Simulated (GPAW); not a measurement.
### Core-hole calculation of the O K edge in fluorite (ZrO2)₁₋ₓ(TiO2)ₓ at x = 0

The structure is cubic, space group Fm-3m (No. 225). The conventional cell has a = 5.090 Å, b = 5.090 Å, c = 5.090 Å, α = 90.00°, β = 90.00°, γ = 90.00°. Nearest to Zr lie 8 O at 2.20 Å. O has 4 Zr at 2.20 Å nearest. 24-atom fluorite cell, 0 of 8 Zr sites taken by Ti at random, lattice constants typed for the ends and interpolated (Vegard). Farther neighbours and most contacts between anions are not listed.

```yaml
method: X-ray absorption from dipole matrix elements to empty bands, plane-wave PAW PBE (and 1 further level or step)
program: GPAW 26.7.0
settings_of_one_run: absorber element O, edge K, core hole XCH, cutoff 500 eV, 2×4×4 k-mesh, smearing width 0.04 eV, charge keyword -1 e, hole distance 5.09 Å, k mesh spectrum 3×5×5, empty bands 176, core width tabulated 0.1559 eV
cost: 3 runs, 8.3 min in all on 4 MPI ranks of AMD EPYC 9B14 (Zen 4), shared host (the runs of this entry)
notes: The mesh is coarse (0.25 Å⁻¹ between points), so small maxima may be mesh ripples.
absorber_and_edge: O K, atom 2 of the ground-state input (counted from 1)
surroundings: 4 Zr at 2.20 Å (tetrahedral)
highest_intensity_below_16_ev: 3.8 eV above the zero, height 3.23
photon_energy_of_the_zero_with_the_added_terms: 530.9 eV (raw 539.8 eV; uncertain by a few eV)
```

The O K edge of atom 2, with 4 Zr at 2.20 Å (tetrahedral), has its highest intensity of the first 16 eV at 3.8 eV above the zero, near 535 eV in photon energy (uncertain by a few eV), 3.2 times the mean level of the first 20 eV (Gaussian full width 0.9 eV up to 4 eV, rising linearly to 3.5 eV at 25 eV). The holes are only 5.1 Å apart, so the shape is probably not converged with cell size; no larger cell was run here.

[Logs are printed without paths, hosts, clocks, repeated set-up lines and the standing remarks that a program may print on its own settings, such as how far it seeks lower states.]

[Hosts, paths, dates, database ids (printed as entryN), source tags and the programs' standing remarks are cut or masked in the printed files.]

[Lists of maxima count a maximum above −3 eV only where it reaches 4 % of the highest in the window and stands out from its surroundings by 2 % of it (1.5 % where it reaches 55 %); shoulders and weaker maxima are passed over, and of the rest the first, up to two pre-edge ones and the few strongest are named.]
